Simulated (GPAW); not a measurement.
## 1 ML Fe on Cu(111), fcc site, 3 substrate layers: anisotropy with GPAW

Aim: the anisotropy of 1 ML Fe on Cu(111), fcc site, 3 substrate layers from the Kohn–Sham states of one collinear run.

Calculated with GPAW 26.7.0; PBE; plane waves with GPAW's PAW setups, scalar-relativistic.

**1. The starting structure**

The cell holds 4 atoms: 3 Cu and 1 Fe. Its edges and angles: a = 2.556 Å, b = 2.556 Å, c = 20.239 Å, α = 90.0°, β = 90.0°, γ = 120.0°. pseudomorphic film on the substrate's lattice, hard-sphere layer spacings, unrelaxed, 14 A of vacuum. Vacuum lies along c.

Structure file:

```cif
data_structure
_symmetry_space_group_name_H-M 'P 1'
_symmetry_Int_Tables_number 1
_cell_length_a 2.5562
_cell_length_b 2.5562
_cell_length_c 20.2392
_cell_angle_alpha 90.000
_cell_angle_beta 90.000
_cell_angle_gamma 120.000
_cell_volume 114.53
loop_
_atom_site_label
_atom_site_type_symbol
_atom_site_fract_x
_atom_site_fract_y
_atom_site_fract_z
_atom_site_occupancy
Cu1 Cu 0.00000 0.00000 0.34586 1
Cu2 Cu 0.66667 0.33333 0.44899 1
Cu3 Cu 0.33333 0.66667 0.55211 1
Fe4 Fe 0.00000 0.00000 0.65414 1
```

**2. The magnetic state**

All later steps read the density of this run.

Contents of order1.py:

```python
import json
import numpy as np
from ase import Atoms
from ase.parallel import paropen, parprint
from gpaw import GPAW

atoms = Atoms(['Cu', 'Cu', 'Cu', 'Fe'],
    cell=[[2.556191, 0.0, 0.0],
         [-1.278096, 2.213726, 0.0],
         [0.0, 0.0, 20.239162]],
    scaled_positions=[[0.0, 0.0, 0.345864],
         [0.666667, 0.333333, 0.448987],
         [0.333333, 0.666667, 0.55211],
         [0.0, 0.0, 0.654136]],
    pbc=True,
    magmoms=[0.0, 0.0, 0.0, 2.8])
atoms.calc = GPAW(mode={'name': 'pw', 'ecut': 500},
    xc='PBE',
    kpts={'size': (16, 16, 1), 'gamma': True},
    occupations={'name': 'fermi-dirac', 'width': 0.05},
    convergence={'density': 1e-05, 'energy': 1e-05},
    maxiter=250,
    symmetry={'tolerance': 1e-4},
    txt='order1.txt')
e = atoms.get_potential_energy(force_consistent=True)
res = {'free_energy': e, 'energy_sigma0': atoms.get_potential_energy(), 'fermi_energy': atoms.calc.get_fermi_level()}
res['moments'] = atoms.get_magnetic_moments().tolist()
res['total'] = atoms.get_magnetic_moment()
parprint('site moments (muB):', np.round(res['moments'], 3))
parprint(f"total moment: {res['total']:.3f} muB")
parprint(f'free energy: {e:.6f} eV')
atoms.calc.write('order1.gpw')
with paropen('results.json', 'w') as f:
    json.dump(res, f)
```

Launch:

```sh
> OMP_NUM_THREADS=1 mpirun -n 4 gpaw python order1.py > order1.log
```

Output:

```text
site moments (muB): [-1.000e-03 -6.000e-03  4.800e-02  2.652e+00]
total moment: 2.702 muB
free energy: -18.508575 eV

--- order1.txt ---
Input parameters:
  mode=PW(ecut=500),
  convergence={'density': 1e-05, 'energy': 1e-05},
  kpts=MonkhorstPack(size=(16, 16, 1), gamma=True),
  maxiter=250,
  occupations=Occupations(name='fermi-dirac', width=0.05),
  symmetry=Symmetry(tolerance=0.0001),
  xc=XC(name='PBE')

Diagonalizing LCAO Hamiltonian
Converting LCAO to pw mode

       Fe

        Cu

           Cu

       Cu

Atoms  # Å, Bohr magnetons
|   | symbol |         x |        y |         z |    initial magnetic moments |
|---|--------|-----------|----------|-----------|-----------------------------|
| 0 |     Cu |  0.000000 | 0.000000 |  6.999998 | ( 0.0000,  0.0000,  0.0000) |
| 1 |     Cu |  1.278097 | 0.737908 |  9.087121 | ( 0.0000,  0.0000,  0.0000) |
| 2 |     Cu | -0.000002 | 1.475818 | 11.174244 | ( 0.0000,  0.0000,  0.0000) |
| 3 |     Fe |  0.000000 | 0.000000 | 13.239164 | ( 0.0000,  0.0000,  2.8000) |

Unit cell  # Å
| periodic |         x |        y |         z |   lengths |     angles |
|----------|-----------|----------|-----------|-----------|------------|
|      yes |  2.556191 | 0.000000 |  0.000000 |  2.556191 |  90.000000 |
|      yes | -1.278096 | 2.213726 |  0.000000 |  2.556191 |  90.000000 |
|      yes |  0.000000 | 0.000000 | 20.239162 | 20.239162 | 120.000014 |

Number of symmetries: 6

BZ-sampling:
  Number of BZ points: 256
  Number of IBZ points: 30

  Monkhorst-Pack size: [16, 16, 1]
  Monkhorst-Pack shift: [0.03125, 0.03125, 0.0]

Plane wave coefficients: 2931
Cutoff: 500.0 eV

Spin-components: 2 (collinear spins)
Bands:           31
Projectors:      24
Spin-degeneracy: 1
Datatype:        complex128

Parallelization:
  kpt:    4
  domain: 1
  band:   1

Density:
  Valence electrons: 41.0
  Components: 2
  Grid points: [ 14  14 105]
  Charge: 0.0  # |e|

Potential:
  Grid points: [ 14  14 105]

[... setups left out ...]
Reference energy: -169683.810123  # eV

eigensolver:
  PPCG
  Converge bands: occupied
  niter=2

density mixing:
  MSR1-Mixer
  Pratt-step length: 0.05
  Maximum mixing coefficient: 0.75
  Old densities: 10
  SVD Regularization: 0.005
  Good broyden scale: 1.0
  Trust region scale: 1.0
  Backstep threshold: 4.0
  History deletion threshold: 6.0
  Fourier metric: weight=20.0, sigma=0.015

occupation numbers:
  Fermi-Dirac:
    width: 0.0500  # eV

poisson solver:
  ecut: 4000.0  # eV

xc functional:
  name: PBE with 2 nearest neighbor stencil

convergence criteria:
- Maximum integral of absolute [dens]ity change: 1e-05 electrons / valence electron
- Maximum [total energy] change in last 3 cyles: 1e-05 eV / valence electron
- Maximum integral of absolute [eigenst]ate change: 4e-08 eV^2 / valence electron
maximum number of iterations: 250

SCF iterations
|iter     |      energy | eigst |  dens |  magmom |
|---------|-------------|-------|-------|---------|
|iter:   1|       0s |  -29.244273 | +0.27 |       |  +2.8041|
|iter:   2|       2s |  -62.787160 | -0.01 | -0.50 |  +2.6756|
|iter:   3|       4s |  -20.319567 | -0.31 | -0.40 |  +2.6733|
|iter:   4|       5s |  -19.536772 | -1.73 | -1.00 |  +2.6985|
|iter:   5|       7s |  -18.875074 | -2.00 | -1.04 |  +2.6763|
|iter:   6|       9s |  -18.548660 | -1.90 | -1.23 |  +2.6566|
|iter:   7|      10s |  -18.510836 | -2.44 | -1.50 |  +2.6402|
|iter:   8|      12s |  -18.494577 | -3.19 | -1.63 |  +2.6310|
|iter:   9|      14s |  -18.492662 | -2.80 | -1.76 |  +2.5864|
|iter:  10|      15s |  -18.488178 | -3.47 | -1.92 |  +2.5645|
|iter:  11|      17s |  -18.493471 | -3.69 | -2.15 |  +2.5476|
|iter:  12|      19s |  -18.494507 | -3.62 | -2.16 |  +2.5759|
|iter:  13|      21s |  -18.497808 | -3.98 | -2.38 |  +2.6152|
|iter:  14|      22s |  -18.496284 | -4.00 | -2.22 |  +2.6425|
|iter:  15|      24s |  -18.495523 | -3.85 | -2.42 |  +2.6819|
|iter:  16|      25s |  -18.494979 | -4.54 | -2.79 |  +2.6961|
|iter:  17|      27s |  -18.494997 | -5.11 | -3.15 |  +2.6987|
|iter:  18|      29s |  -18.494973c| -5.69 | -3.37 |  +2.7002|
|iter:  19|      30s |  -18.494971c| -6.20 | -3.60 |  +2.7001|
|iter:  20|      32s |  -18.494984c| -6.74 | -3.87 |  +2.7006|
|iter:  21|      34s |  -18.494981c| -7.32 | -4.09 |  +2.7015|
|iter:  22|      35s |  -18.494983c| -8.17c| -4.50 |  +2.7016|
|iter:  23|      36s |  -18.494983c| -7.94c| -5.08c|  +2.7016|

Converged in 23 steps
Energy contributions relative to reference atoms: (reference = -169683.810123)

Energy contributions:
  Kinetic:         -27.980118
  Coulomb:          21.294739
  Zero:              0.265925
  External:          0.000000
  Xc:              -12.061936
  Entropy:          -0.027185
  Spinorbit:         0.000000
  ----------------------------
  Free energy:     -18.508575
  Extrapolated:    -18.494983

dipole moment: (-5.888587, -10.200237, -0.013221)  # |e|*Ang

Total magnetic moment: (0.000000, 0.000000, 2.701574)

Local magnetic moments
|        x |        y |         z |
|----------|----------|-----------|
| 0.000000 | 0.000000 | -0.000634 |  # Cu   0
| 0.000000 | 0.000000 | -0.006474 |  # Cu   1
| 0.000000 | 0.000000 |  0.047697 |  # Cu   2
| 0.000000 | 0.000000 |  2.652081 |  # Fe   3

Fermi level: 0.756
Eigenvalues  # (at kpt = [0.000, 0.000, 0.000])
| band index |      eig [eV] | occ [0-1] |      eig [eV] | occ [0-1] |
|------------|---------------|-----------|---------------|-----------|
|          0 |        -8.137 |     1.000 |        -8.135 |     1.000 |
|        ... |               |           |               |           |
|         15 |        -1.332 |     1.000 |        -1.256 |     1.000 |
|         16 |        -1.332 |     1.000 |        -0.882 |     1.000 |
|         17 |        -1.217 |     1.000 |        -0.882 |     1.000 |
|         18 |        -1.217 |     1.000 |        -0.863 |     1.000 |
|         19 |        -0.887 |     1.000 |         0.297 |     1.000 |
|         20 |        -0.887 |     1.000 |         0.723 |     0.659 |
|         21 |        -0.471 |     1.000 |         1.020 |     0.005 |
|         22 |        -0.471 |     1.000 |         1.020 |     0.005 |
|         23 |        -0.421 |     1.000 |         2.346 |     0.000 |
|         24 |         0.538 |     0.987 |         2.346 |     0.000 |
|         25 |         5.132 |     0.000 |         5.141 |     0.000 |
|         26 |         5.261 |     0.000 |         5.323 |     0.000 |
|         27 |         6.787 |     0.000 |         6.807 |     0.000 |
|         28 |         7.118 |     0.000 |         7.256 |     0.000 |
|         29 |         9.480 |     0.000 |         9.491 |     0.000 |
|         30 |        10.088 |     0.000 |        10.209 |     0.000 |

No gap
No difference between direct/indirect transitions
```

Elapsed: 42 s, on 4 MPI ranks of Intel Xeon Platinum 8488C (Sapphire Rapids), shared host; peak memory 0.93 GiB.

Spin moment in the augmentation sphere by atom:

| atom | spin moment in the augmentation sphere (μB) |
| --- | --- |
| Cu1 | 0.00 |
| Cu2 | -0.01 |
| Cu3 | 0.05 |
| Fe4 | 2.65 |

Read from the output:

```yaml
magnetization: 2.702 μB
final_state: ferromagnetic
```

After 23 cycles the largest moment stands at 2.65 μB.

**3. More states at fixed density**

The steps that follow sum over empty states, which the ground-state run does not converge; 38 states a spin are converged here at the frozen density and written with their wave functions.

It starts from the saved density of the lowest of the states tried.

Contents of nscf.py:

```python
from gpaw import GPAW

calc = GPAW('order1.gpw').fixed_density(
    kpts={'size': (24, 24, 1), 'gamma': True},
    nbands=42,
    convergence={'bands': 38, 'eigenstates': 1e-9},
    eigensolver='ppcg',
    parallel={'domain': 1},
    txt='nscf.txt')
calc.write('nscf.gpw', mode='all')
```

Launch:

```sh
> OMP_NUM_THREADS=1 mpirun -n 4 gpaw python nscf.py > nscf.log
```

Output:

```text
Input parameters:
  mode=PW(ecut=500),
  convergence={'bands': 38, 'eigenstates': 1e-09},
  eigensolver=PPCG(niter=2, min_niter=1, max_buffer_mem=209715200, blocksize=None, rr_modulo=5, include_cg=True, promote_inner_dtype=False, tolerances=None),
  gpts=array([ 14,  14, 105]),
  kpts=MonkhorstPack(size=(24, 24, 1), gamma=True),
  maxiter=250,
  nbands=42,
  occupations=Occupations(name='fermi-dirac', width=0.05),
  parallel={'domain': 1},
  symmetry=Symmetry(tolerance=0.0001),
  xc=XC(name='PBE')
```

Run time: 2 min. Hardware: 4 MPI ranks; peak memory 1.2 GiB.

**4. Magnetocrystalline anisotropy**

Spin–orbit coupling is added in the basis of the saved states for each direction of the moments. The change in the band energy is the anisotropy energy, with no new self-consistent run.

Contents of anisotropy.py:

```python
import json
import numpy as np
from ase.parallel import paropen, parprint
from gpaw import GPAW
from gpaw.spinorbit import soc_eigenstates

calc = GPAW('nscf.gpw')
angles = [[0.0, 0.0], [90.0, 0.0], [90.0, 90.0], [45.0, 0.0]]  # theta, phi in degrees
res = {'rows': []}
for scale in [1.0]:
    e0 = None
    for theta, phi in angles:
        soc = soc_eigenstates(calc, n2=38, scale=scale, theta=theta, phi=phi)
        e = soc.calculate_band_energy()
        e0 = e if e0 is None else e0
        orbital = soc.get_orbital_magnetic_moments()
        res['rows'].append([scale, theta, phi, 1000 * (e - e0), orbital.tolist()])
        parprint(f'scale {scale} theta {theta:6.1f} phi {phi:6.1f}  dE = {1000 * (e - e0):9.4f} meV  |L| =', np.round(np.linalg.norm(orbital, axis=1), 4))
with paropen('results.json', 'w') as f:
    json.dump(res, f)
```

Launch:

```sh
> OMP_NUM_THREADS=1 mpirun -n 4 gpaw python anisotropy.py > anisotropy.log
```

Output:

```text
scale 1.0 theta    0.0 phi    0.0  dE =    0.0000 meV  |L| = [0.0003 0.0002 0.0022 0.0886]
scale 1.0 theta   90.0 phi    0.0  dE =    0.4798 meV  |L| = [0.0001 0.0005 0.0042 0.0716]
scale 1.0 theta   90.0 phi   90.0  dE =    0.4798 meV  |L| = [0.0001 0.0005 0.0042 0.0716]
scale 1.0 theta   45.0 phi    0.0  dE =    0.2410 meV  |L| = [0.0002 0.0004 0.0033 0.0804]
```

Wall time 7.5 s (4 MPI ranks); peak memory 1.2 GiB; 29 s of CPU time.

Directions, in the order of the table: the normal; the first cell vector; the in-plane normal to it; 0.50 of the way from the normal to the first cell vector.

Theta from the Cartesian z axis, phi from x; spin up lies along the direction. Anisotropy, by row:

```csv
spin-orbit scale,theta (degrees),phi (degrees),band energy less the first direction's (meV a cell),orbital moment of atom 4 along the direction (μB),sum of orbital moments along the direction (μB a cell)
1,0,0,0,0.08861,0.09029
1,90,0,0.4798,0.07157,0.07518
1,90,90,0.4798,0.07157,0.07518
1,45,0,0.241,0.07999,0.08264
```

**5. What came out**

- state: ferromagnetic
- largest site moment: 2.65 μB
- spread of the directions' energies: 0.480 meV a cell
- easiest direction tried: the normal

**Reading.** About the ferromagnetic state the directions differ by 0.480 meV a cell, with the normal easiest. The anisotropy comes from the force theorem at a frozen potential; it needs a check on a finer mesh, and shape anisotropy is not in it.

[Logs and program files are shortened in this print: banners, set-up blocks, solver, clock and traceback lines can be left out without a mark of their own.]

[Logs are printed without paths, hosts, clocks, repeated set-up lines and the standing remarks that a program may print on its own settings, such as how far it seeks lower states.]

[Hosts, paths, dates, database ids (printed as entryN), source tags and the programs' standing remarks are cut or masked in the printed files.]

[Where a cell is said to come from a database of computed structures, the database is the Materials Project.]
